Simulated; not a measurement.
# What NaTaS3 (model cell, started as cubic perovskite with Ta in the octahedra) distorts into, part 2 of 3

Which phase does NaTaS3 (model cell, started as cubic perovskite with Ta in the octahedra) fall into along its unstable mode, and how much energy does it gain?

DFT PBE, scalar-relativistic, plane waves, PAW; PAW set soft_1.

So far, highest frequency on the path or at a solved wavevector (cm⁻¹): step 2 (phonons on a q mesh) 493. Also lowest frequency on the path (cm⁻¹): step 2 -143.

The structure was built from a prototype and need not be the compound's stable phase.

### Step 4. The mode frozen in, largest atomic shift 0.04 Å

The atoms are moved along the unstable eigenvector, the largest shift by 0.04 Å, with the cell fixed.

Contents of input.yaml:

```yaml
crystal:
  lattice:
    - [4.8341712185, 4.8341712185, 0.0]
    - [4.8341712185, 0.0, 4.8341712185]
    - [4.8341712185, 0.0, -4.8341712185]
  atoms:
    - { symbol: Na, position: [0.0, 0.0, 0.0] }
    - { symbol: Na, position: [0.0, 0.5, 0.5] }
    - { symbol: Ta, position: [0.5, 0.25, 0.75] }
    - { symbol: Ta, position: [0.5, 0.75, 0.25] }
    - { symbol: S, position: [0.5, 0.0023345679, -0.0023345679] }
    - { symbol: S, position: [0.5, 0.4976654321, 0.5023345679] }
    - { symbol: S, position: [-0.0082744277, 0.5041372138, 0.0041372138] }
    - { symbol: S, position: [0.0082744277, -0.0041372138, 0.4958627862] }
    - { symbol: S, position: [0.5, 0.0018026459, 0.5018026459] }
    - { symbol: S, position: [0.5, 0.4981973541, -0.0018026459] }
kpoints:
  mp_grid: { grid: [8, 8, 8] }
hamiltonian:
  xc: pbe
  pseudopotentials: { kind: paw, paw: { folder: soft_1 } }
scf:
  occupations: { method: methfessel_paxton, width: 0.2 }
output:
  forces: true
  stress: true
  eigenvalues: true
```

Started as:

```sh
> dft run input.yaml --threads 4 --pin off --max-ram 16384MiB --backend cpu --events-out ev --progress --plain --runs-dir out
```

Numbers of over 12 decimals in the logs are rounded to 6 here.

What it wrote:

```text
[...]
Crystal: 10 atoms, lattice volume = 225.942 Å³
Basis set: ecut = 420 eV, 4477 PW (Γ), exchange–correlation on 96×96×96 points (8 copies of the dense FFT grid, shifted against one another)
Bands: 50, of which v1, the nominal top of the filled ones, is band 40 counted from 1 (39 counted from 0)
Symmetry: 8 space group operations
[...]
k-points: 95 of 512
[...]
k-point 0: bands = [... 36 lower, 5.5535, 5.6810, 5.6881, 5.7279, 6.3308, 6.3680, 6.3745, 8.1954, ... 6 higher]
  k-point 1: bands = [... 36 lower, 5.3647, 6.0390, 6.0552, 6.1536, 6.2341, 6.3304, 6.3578, 8.4650, ... 6 higher]
  k-point 2: bands = [... 36 lower, 5.1709, 5.9036, 5.9220, 6.0724, 6.6031, 6.7524, 6.7682, 8.4682, ... 6 higher]
  k-point 94: bands = [... 36 lower, 4.5572, 5.3797, 5.3811, 5.7314, 6.3540, 8.2335, 8.5687, 8.5858, ... 6 higher]
[key lines of the parts left out:]
SCF converged after 10 iterations
Free energy (F): -28260.259487 eV
Fermi energy:    6.215112 eV
P = ⅓ Tr σ = 0.0149 GPa (0.149 kbar)
```

The job ended after 23 s (4 threads of Arm Neoverse V1, shared host; peak memory 1.1 GiB; 91 s of CPU time).

Numbers from this step:

```
pressure                         : 0.01491 GPa
gap on the k-mesh                : 0.03046 eV
energy from the undistorted cell : -0.964 meV/atom
```

The energy, extrapolated to zero smearing, is -0.96 meV/atom against the undistorted cell.

The run ends at a pressure of 0.01 GPa, with forces up to 0.043 eV/Å.

### Step 5. Energy along the mode, all amplitudes (two of the runs are shown above)

An imaginary frequency means negative curvature, so the energy should fall and then rise again as anharmonic terms take over.

Numbers from this step:

```
depth at the lowest point sampled  : 0.964 meV/atom
largest atomic shift at that point : 0.04 Å
```

Energy from the parent against largest atomic shift:

| largest atomic shift (Å) | energy from the parent (meV/atom) |
| --- | --- |
| 0.0000 | 0 |
| 0.0400 | -0.964 |
| 0.0800 | 0.133 |
| 0.1400 | 14.4 |

Displacement at unit largest shift by atom:

| atom | x (Å) | y (Å) | z (Å) | size |
| --- | --- | --- | --- | --- |
| Na1 | 0.00 | 0.00 | 0.00 | 0.00 |
| Na2 | 0.00 | 0.00 | 0.00 | 0.00 |
| Ta3 | 0.00 | 0.00 | 0.00 | 0.00 |
| Ta4 | 0.00 | 0.00 | 0.00 | 0.00 |
| S5 | 0.00 | 0.00 | 0.56 | 0.56 |
| S6 | 0.00 | 0.00 | -0.56 | 0.56 |
| S7 | 0.00 | -1.00 | 0.00 | 1.00 |
| S8 | 0.00 | 1.00 | 0.00 | 1.00 |
| S9 | 0.44 | 0.00 | 0.00 | 0.44 |
| S10 | -0.44 | 0.00 | 0.00 | 0.44 |

The lowest of the steps tried is at 0.04 Å, 0.964 meV/atom below the parent; the bottom of the well need not coincide with a step.

### Step 6. Relaxation from the frozen mode

Starting from the lowest point found, all atoms and the cell are let go, so that strain and other modes of the same symmetry can join in.

input.yaml, as its differences from that of step 4:

```diff
@@ -27 +27,6 @@
   eigenvalues: true
+relax:
+  adjacent_minimum: "off"
+  f_tol: 0.002
+  max_steps: 120
+  cell: { stress_tol: 0.03 }
```

What it wrote:

```text
[...]
Crystal: 10 atoms, lattice volume = 225.942 Å³
Basis set: ecut = 420 eV, 4477 PW (Γ), exchange–correlation on 96×96×96 points (8 copies of the dense FFT grid, shifted against one another)
Bands: 50, of which v1, the nominal top of the filled ones, is band 40 counted from 1 (39 counted from 0)
Symmetry: 8 space group operations
[...]
k-points: 95 of 512
[...]
SCF iter   1: F=—  HF=-28261.027877 eV  |F-HF|=—  |Δ(HF+E_count)|=         —  Δρ=3.74e-2  dr2=2.17e0  ethr=3.10e-3  ⟨swp⟩=8.0  Hψ=19905  notcnv=0
[...]
SCF iter  10: F=-28260.259487 eV  HF=-28260.259487 eV  |F-HF|=1.08e-8  |Δ(HF+E_count)|=   1.45e-7  S|Δr|=    0.00e0  Δρ=1.76e-6  dr2=7.22e-9  ethr=1.25e-10  ⟨swp⟩=12.9  Hψ=19635  notcnv=0
SCF 1 converged in 10 iterations: F = -28260.259487 eV  dr2 = 7.22e-9
[...]
relax step   1: F+E_penalty+E_count = -28260.25948720 eV  Δ(F+E_penalty+E_count) = +0.000e0 eV  max|allowed force component| = 4.270e-2 eV/Å  Δτ_max = 0.0000 Å  P = +0.015 GPa  Ω = 225.942 Å³  (10 SCF iters, dr2 threshold 1.00e-7 eV, accepted)
Crystal: 10 atoms, lattice volume = 226.026 Å³
[...]
SCF iter   5: F=-28260.259833 eV  HF=-28260.259833 eV  |F-HF|=2.61e-8  |Δ(HF+E_count)|=   8.33e-8  S|Δr|=    0.00e0  Δρ=2.54e-6  dr2=3.49e-8  ethr=1.42e-10  ⟨swp⟩=4.7  Hψ=18017  notcnv=0
SCF 2 converged in 5 iterations: F = -28260.259833 eV  dr2 = 3.49e-8
relax step   2: F+E_penalty+E_count = -28260.25983341 eV  Δ(F+E_penalty+E_count) = -3.462e-4 eV  max|allowed force component| = 3.460e-2 eV/Å  Δτ_max = 0.0026 Å  P = -0.003 GPa  Ω = 226.026 Å³  energy of the carried Pulay correction = -8.980e-6 eV  (5 SCF iters, dr2 threshold 1.14e-7 eV, accepted)
Crystal: 10 atoms, lattice volume = 226.041 Å³
[...]
SCF iter   6: F=-28260.260076 eV  HF=-28260.260076 eV  |F-HF|=2.83e-9  |Δ(HF+E_count)|=   4.34e-8  S|Δr|=    0.00e0  Δρ=3.22e-6  dr2=1.80e-8  ethr=9.35e-11  ⟨swp⟩=7.5  Hψ=19878  notcnv=0
SCF 3 converged in 6 iterations: F = -28260.260076 eV  dr2 = 1.80e-8
relax step   3: F+E_penalty+E_count = -28260.26007649 eV  Δ(F+E_penalty+E_count) = -2.431e-4 eV  max|allowed force component| = 2.968e-2 eV/Å  Δτ_max = 0.0103 Å  P = +0.053 GPa  Ω = 226.041 Å³  energy of the carried Pulay correction = -1.057e-5 eV  (6 SCF iters, dr2 threshold 7.48e-8 eV, accepted)
[... from here on, the SCF cycles and remarks between the steps are left out ...]
relax step   4: F+E_penalty+E_count = -28260.26019105 eV  Δ(F+E_penalty+E_count) = -1.146e-4 eV  max|allowed force component| = 1.265e-2 eV/Å  Δτ_max = 0.0042 Å  P = -0.023 GPa  Ω = 226.182 Å³  energy of the carried Pulay correction = -2.559e-5 eV  (6 SCF iters, dr2 threshold 5.50e-8 eV, accepted)
relax step   5: F+E_penalty+E_count = -28260.26017205 eV  Δ(F+E_penalty+E_count) = +1.900e-5 eV  max|allowed force component| = 2.358e-2 eV/Å  Δτ_max = 0.0014 Å  P = -0.004 GPa  Ω = 226.124 Å³  energy of the carried Pulay correction = -1.949e-5 eV  (5 SCF iters, dr2 threshold 1.00e-8 eV, rejected (line search))
relax step   6: F+E_penalty+E_count = -28260.26021705 eV  Δ(F+E_penalty+E_count) = -2.600e-5 eV  max|allowed force component| = 2.406e-3 eV/Å  Δτ_max = 0.0007 Å  P = +0.007 GPa  Ω = 226.107 Å³  energy of the carried Pulay correction = -1.763e-5 eV  (7 SCF iters, accepted)
relax step   7: F+E_penalty+E_count = -28260.26021732 eV  Δ(F+E_penalty+E_count) = -2.743e-7 eV  max|allowed force component| = 3.340e-3 eV/Å  Δτ_max = 0.0002 Å  P = +0.000 GPa  Ω = 226.125 Å³  energy of the carried Pulay correction = -1.956e-5 eV  (6 SCF iters, dr2 threshold 3.62e-10 eV, accepted)
relax step   8: F+E_penalty+E_count = -28260.26022152 eV  Δ(F+E_penalty+E_count) = -4.198e-6 eV  max|allowed force component| = 6.184e-3 eV/Å  Δτ_max = 0.0011 Å  P = -0.012 GPa  Ω = 226.162 Å³  energy of the carried Pulay correction = -2.347e-5 eV  (7 SCF iters, dr2 threshold 6.97e-10 eV, accepted)
relax step   9: F+E_penalty+E_count = -28260.26023537 eV  Δ(F+E_penalty+E_count) = -1.385e-5 eV  max|allowed force component| = 2.304e-2 eV/Å  Δτ_max = 0.0076 Å  P = -0.064 GPa  Ω = 226.334 Å³  energy of the carried Pulay correction = -4.186e-5 eV  (8 SCF iters, dr2 threshold 2.39e-9 eV, accepted)
relax step  10: F+E_penalty+E_count = -28260.26026708 eV  Δ(F+E_penalty+E_count) = -3.171e-5 eV  max|allowed force component| = 1.980e-2 eV/Å  Δτ_max = 0.0010 Å  P = -0.061 GPa  Ω = 226.325 Å³  energy of the carried Pulay correction = -4.088e-5 eV  (5 SCF iters, dr2 threshold 3.32e-8 eV, accepted)
relax step  11: F+E_penalty+E_count = -28260.25924888 eV  Δ(F+E_penalty+E_count) = +1.018e-3 eV  max|allowed force component| = 5.315e-2 eV/Å  Δτ_max = 0.0335 Å  P = -0.063 GPa  Ω = 226.133 Å³  energy of the carried Pulay correction = -2.037e-5 eV  (8 SCF iters, dr2 threshold 2.45e-8 eV, rejected (line search))
relax step  12: F+E_penalty+E_count = -28260.26031160 eV  Δ(F+E_penalty+E_count) = -4.453e-5 eV  max|allowed force component| = 1.759e-2 eV/Å  Δτ_max = 0.0163 Å  P = -0.040 GPa  Ω = 226.201 Å³  energy of the carried Pulay correction = -2.765e-5 eV  (11 SCF iters, accepted)
relax step  13: F+E_penalty+E_count = -28260.10187126 eV  Δ(F+E_penalty+E_count) = +1.584e-1 eV  max|allowed force component| = 1.436e0 eV/Å  Δτ_max = 0.0978 Å  P = +1.948 GPa  Ω = 224.026 Å³  energy of the carried Pulay correction = +2.052e-4 eV  (10 SCF iters, dr2 threshold 1.93e-8 eV, rejected (line search))
relax step  14: F+E_penalty+E_count = -28260.23766586 eV  Δ(F+E_penalty+E_count) = +2.265e-2 eV  max|allowed force component| = 3.373e-1 eV/Å  Δτ_max = 0.0481 Å  P = +0.987 GPa  Ω = 224.227 Å³  energy of the carried Pulay correction = +1.836e-4 eV  (14 SCF iters, rejected (line search))
relax step  15: F+E_penalty+E_count = -28260.26038452 eV  Δ(F+E_penalty+E_count) = -7.292e-5 eV  max|allowed force component| = 1.092e-2 eV/Å  Δτ_max = 0.0014 Å  P = -0.023 GPa  Ω = 226.177 Å³  energy of the carried Pulay correction = -2.511e-5 eV  (10 SCF iters, accepted)
relax step  16: F+E_penalty+E_count = -28260.26027613 eV  Δ(F+E_penalty+E_count) = +1.084e-4 eV  max|allowed force component| = 9.285e-3 eV/Å  Δτ_max = 0.0199 Å  P = +0.004 GPa  Ω = 226.146 Å³  energy of the carried Pulay correction = -2.180e-5 eV  (9 SCF iters, dr2 threshold 7.45e-9 eV, rejected (line search))
relax step  17: F+E_penalty+E_count = -28260.26044530 eV  Δ(F+E_penalty+E_count) = -6.078e-5 eV  max|allowed force component| = 4.004e-4 eV/Å  Δτ_max = 0.0051 Å  P = -0.001 GPa  Ω = 226.150 Å³  energy of the carried Pulay correction = -2.226e-5 eV  (10 SCF iters, accepted)
[...]
SCF iter   6: F=-28260.260475 eV  HF=-28260.260475 eV  |F-HF|=7.28e-12  |Δ(HF+E_count)|=  1.09e-11  S|Δr|=    0.00e0  Δρ=2.75e-8  dr2=2.07e-12  ethr=1.00e-12  ⟨swp⟩=6.7  Hψ=17724  notcnv=0
SCF 18 converged in 6 iterations: F = -28260.260475 eV  dr2 = 2.07e-12
relax step  18: F+E_penalty+E_count = -28260.26047514 eV  Δ(F+E_penalty+E_count) = -2.984e-5 eV  max|allowed force component| = 4.012e-4 eV/Å  Δτ_max = 0.0000 Å  P = -0.001 GPa  Ω = 226.150 Å³  stress off target by 3.26e-3 GPa  SCF on the basis re-selected at this cell (its energy is not comparable with the rows above)  (6 SCF iters)
basis re-selected at this cell: Δ(F+E_penalty+E_count) = -2.984e-5 eV, ΔP = -0.000 GPa vs the last step (what re-selecting the basis moved, of the pressure what is left beyond the Pulay correction that the steps carried, after the strain that the cell walked since its last selection, with what the two solves' SCF thresholds leave and, on support functions, any second-order correction that the steps lacked; it is no m [...]
SCF converged after 6 iterations
[...]
Free energy (F): -28260.260475 eV
[...]
Internal energy: -28260.269923 eV  (E = F + TS)
E sigma→0 (E₀):  -28260.262837 eV
Entropy (-TS):   0.009447 eV (0.945 meV/atom)
Fermi energy:    6.204822 eV
[...]
--- Forces (eV/Å), atoms counted from 1 ---
  atom   1  Na     0.00000000    -0.00000000    -0.00000000
  atom   2  Na     0.00000000     0.00000000     0.00000000
  atom   3  Ta     0.00000000     0.00000000     0.00000000
  atom   4  Ta     0.00000000     0.00000000     0.00000000
  atom   5  S      0.00000000     0.00000000    -0.00040117
  atom   6  S      0.00000000    -0.00000000     0.00040117
  atom   7  S      0.00000000    -0.00020443    -0.00000000
  atom   8  S      0.00000000     0.00020443     0.00000000
  atom   9  S     -0.00023407     0.00000000     0.00000000
  atom  10  S      0.00023407    -0.00000000    -0.00000000
  max |Σ_I F_I| component: 0.00e0 eV/Å
--- Stress (GPa, compression-positive) ---
       -0.003259      -0.000000       0.000000
       -0.000000      -0.000670       0.000000
        0.000000       0.000000       0.001667
  P = ⅓ Tr σ = -0.0008 GPa (-0.008 kbar)
--- Band table (eV; the first three rows and the last of 95) ---
  k-point 0: bands = [... 36 lower, 5.5441, 5.6341, 5.6964, 5.6965, 6.3446, 6.3447, 6.4025, 8.1763, ... 6 higher]
  k-point 1: bands = [... 36 lower, 5.3558, 5.9735, 6.0678, 6.0815, 6.2912, 6.3044, 6.4027, 8.4453, ... 6 higher]
  k-point 2: bands = [... 36 lower, 5.1620, 5.8773, 5.9097, 6.0550, 6.6045, 6.7474, 6.7755, 8.4583, ... 6 higher]
  k-point 94: bands = [... 36 lower, 4.5511, 5.3695, 5.3696, 5.6810, 6.3857, 8.2123, 8.5575, 8.5575, ... 6 higher]
--- Relaxed structure (17 steps of the walk, 12 accepted, 1 SCFs on fresh bases) ---
  F+E_penalty+E_count = -28260.26047514 eV   max|allowed force component| = 4.012e-4 eV/Å   (the final SCF, on the basis selected at the relaxed cell)
  cell:  # Å, volume = 226.1504 Å³
    - [4.831673, 4.837691, 0.0]
    - [4.831673, 0.0, 4.837619]
    - [4.831673, 0.0, -4.837619]
  atoms:
    - { symbol: Na, position: [0, 0, 0] }
    - { symbol: Na, position: [0, 0.5, 0.5] }
    - { symbol: Ta, position: [0.500000, 0.25, 0.75] }
    - { symbol: Ta, position: [0.500000, 0.75, 0.25] }
    - { symbol: S, position: [0.500000, 0.00457141, -0.00457141] }
    - { symbol: S, position: [0.500000, 0.495429, 0.504571] }
    - { symbol: S, position: [-0.00913368, 0.504567, 0.00456684] }
    - { symbol: S, position: [0.00913368, -0.00456684, 0.495433] }
    - { symbol: S, position: [0.500000, -1.9568764913213688e-6, 0.499998] }
    - { symbol: S, position: [0.500000, 0.500002, 1.956876491182591e-6] }
```

Run time: 6.2 min. Hardware: 4 threads; peak memory 1.1 GiB.

Relaxation path:

| step | energy less that of the first step (eV) | largest force component (eV/Å) | pressure (GPa) | volume (Å³) |
| --- | --- | --- | --- | --- |
| 1 | 0.0000 | 0.0427 | 0.01 | 225.94 |
| 2 | -0.0003 | 0.0346 | 0.00 | 226.03 |
| 3 | -0.0006 | 0.0297 | 0.05 | 226.04 |
| 4 | -0.0007 | 0.0126 | -0.02 | 226.18 |
| 5 | -0.0007 | 0.0236 | 0.00 | 226.12 |
| 6 | -0.0007 | 0.0024 | 0.01 | 226.11 |
| 7 | -0.0007 | 0.0033 | 0.00 | 226.12 |
| 8 | -0.0007 | 0.0062 | -0.01 | 226.16 |
| 9 | -0.0007 | 0.0230 | -0.06 | 226.33 |
| 10 | -0.0008 | 0.0198 | -0.06 | 226.33 |
| 11 | 0.0002 | 0.0531 | -0.06 | 226.13 |
| 12 | -0.0008 | 0.0176 | -0.04 | 226.20 |
| 13 | 0.1576 | 1.4362 | 1.95 | 224.03 |
| 14 | 0.0218 | 0.3373 | 0.99 | 224.23 |
| 15 | -0.0009 | 0.0109 | -0.02 | 226.18 |
| 16 | -0.0008 | 0.0093 | 0.00 | 226.15 |
| 17 | -0.0010 | 0.0004 | 0.00 | 226.15 |
| 18* | -0.0010 | 0.0004 | 0.00 | 226.15 |

Relaxation steps marked * repeat the geometry before them on a plane-wave basis chosen anew for their cell, so energy and pressure can jump there. Relaxation steps 5, 11, 13, 14, 16 were tried and not accepted.

Forces are held to the 8 operations that the run works with; a distortion that breaks them can't arise in this run.

| cell as run | before | after | change |
| --- | --- | --- | --- |
| a (Å) | 6.837 | 6.837 | +0.0 % |
| b (Å) | 6.837 | 6.837 | +0.0 % |
| c (Å) | 6.837 | 6.837 | +0.0 % |
| α (°) | 90.00 | 90.07 | +0.1 % |
| β (°) | 60.00 | 60.04 | +0.1 % |
| γ (°) | 60.00 | 60.04 | +0.1 % |
| volume (Å³/atom) | 22.59 | 22.62 | +0.1 % |

The atoms that moved most (Å, as changes of fractional coordinates times the final cell):

| atom | dx | dy | dz | length |
| --- | --- | --- | --- | --- |
| S5 | 0.000 | 0.000 | 0.022 | 0.022 |
| S6 | 0.000 | 0.000 | -0.022 | 0.022 |
| S9 | -0.017 | 0.000 | 0.000 | 0.017 |
| S10 | 0.017 | 0.000 | 0.000 | 0.017 |

Numbers from this step:

| Item | Value |
| --- | --- |
| pressure | -7.54e-4 GPa |
| volume per atom | 22.62 Å³ |
| gap on the k-mesh | 0.1411 eV |

The distorted start has space group Fmmm; the relaxation ends in I4/mcm.

### Step 7. The new phase in its own primitive cell

The relaxed structure is symmetrised, reduced to its primitive cell and relaxed tightly, as its phonons need.

Contents of input.yaml:

```yaml
crystal:
  lattice:
    - [-3.4207385891, 3.4207385891, 4.8316728735]
    - [3.4207385891, -3.4207385891, 4.8316728735]
    - [3.4207385891, 3.4207385891, -4.8316728735]
  atoms:
    - { symbol: Na, position: [0.75, 0.75, 0.0] }
    - { symbol: Na, position: [0.25, 0.25, 0.0] }
    - { symbol: Ta, position: [0.5, 0.0, 0.5] }
    - { symbol: Ta, position: [0.0, 0.5, 0.5] }
    - { symbol: S, position: [0.7454285864, 0.7545714136, 0.5] }
    - { symbol: S, position: [0.2545714136, 0.2454285864, 0.5] }
    - { symbol: S, position: [0.2454285864, 0.7454285864, 0.9908571728] }
    - { symbol: S, position: [0.7545714136, 0.2545714136, 0.0091428272] }
    - { symbol: S, position: [0.75, 0.25, 0.5] }
    - { symbol: S, position: [0.25, 0.75, 0.5] }
kpoints:
  mp_grid: { grid: [6, 6, 6] }
hamiltonian:
  xc: pbe
  pseudopotentials: { kind: paw, paw: { folder: soft_1 } }
scf:
  occupations: { method: methfessel_paxton, width: 0.2 }
output:
  forces: true
  stress: true
  eigenvalues: true
relax:
  adjacent_minimum: "off"
  f_tol: 0.001
  max_steps: 60
  cell: { stress_tol: 0.01 }
```

What it wrote:

```text
[...]
Crystal: 10 atoms, lattice volume = 226.150 Å³
Basis set: ecut = 420 eV, 4477 PW (Γ), exchange–correlation on 96×96×96 points (8 copies of the dense FFT grid, shifted against one another)
Bands: 50, of which v1, the nominal top of the filled ones, is band 40 counted from 1 (39 counted from 0)
Symmetry: 16 space group operations
[...]
k-points: 30 of 216
[...]
- { symbol: Na, position: [0.25, 0.25, 0] }
    - { symbol: Ta, position: [0.5, 0, 0.5] }
    - { symbol: Ta, position: [0, 0.5, 0.5] }
    - { symbol: S, position: [0.745213, 0.754787, 0.500000] }
    - { symbol: S, position: [0.254787, 0.245213, 0.500000] }
    - { symbol: S, position: [0.245213, 0.745213, 0.990427] }
    - { symbol: S, position: [0.754787, 0.254787, 0.00957304] }
    - { symbol: S, position: [0.75, 0.250000, 0.5] }
    - { symbol: S, position: [0.250000, 0.75, 0.5] }
[key lines of the parts left out:]
SCF converged after 6 iterations
Free energy (F): -28260.259667 eV
Fermi energy:    6.223672 eV
P = ⅓ Tr σ = -0.0004 GPa (-0.004 kbar)
```

Elapsed: 29 s, on 4 threads; peak memory 0.76 GiB; 1.9 min of CPU time.

Little changed from the start: no atom moved by 0.005 Å and no cell edge by 0.1 %.

Numbers from this step:

```
pressure           : -3.87e-4 GPa
volume per atom    : 22.63 Å³
gap on the k-mesh  : 0.1937 eV
direct gap on mesh : 0.2230 eV
```

The largest force component left is 0.044 meV/Å and the pressure is 0.000 GPa, within the tolerances set. The cell now holds 22.63 Å³/atom.

[end of part 2 of 3]

[Logs are printed without paths, hosts, clocks, repeated set-up lines and the standing remarks that a program may print on its own settings, such as how far it seeks lower states.]

[Hosts, paths, dates, database ids (printed as entryN), source tags and the programs' standing remarks are cut or masked in the printed files.]
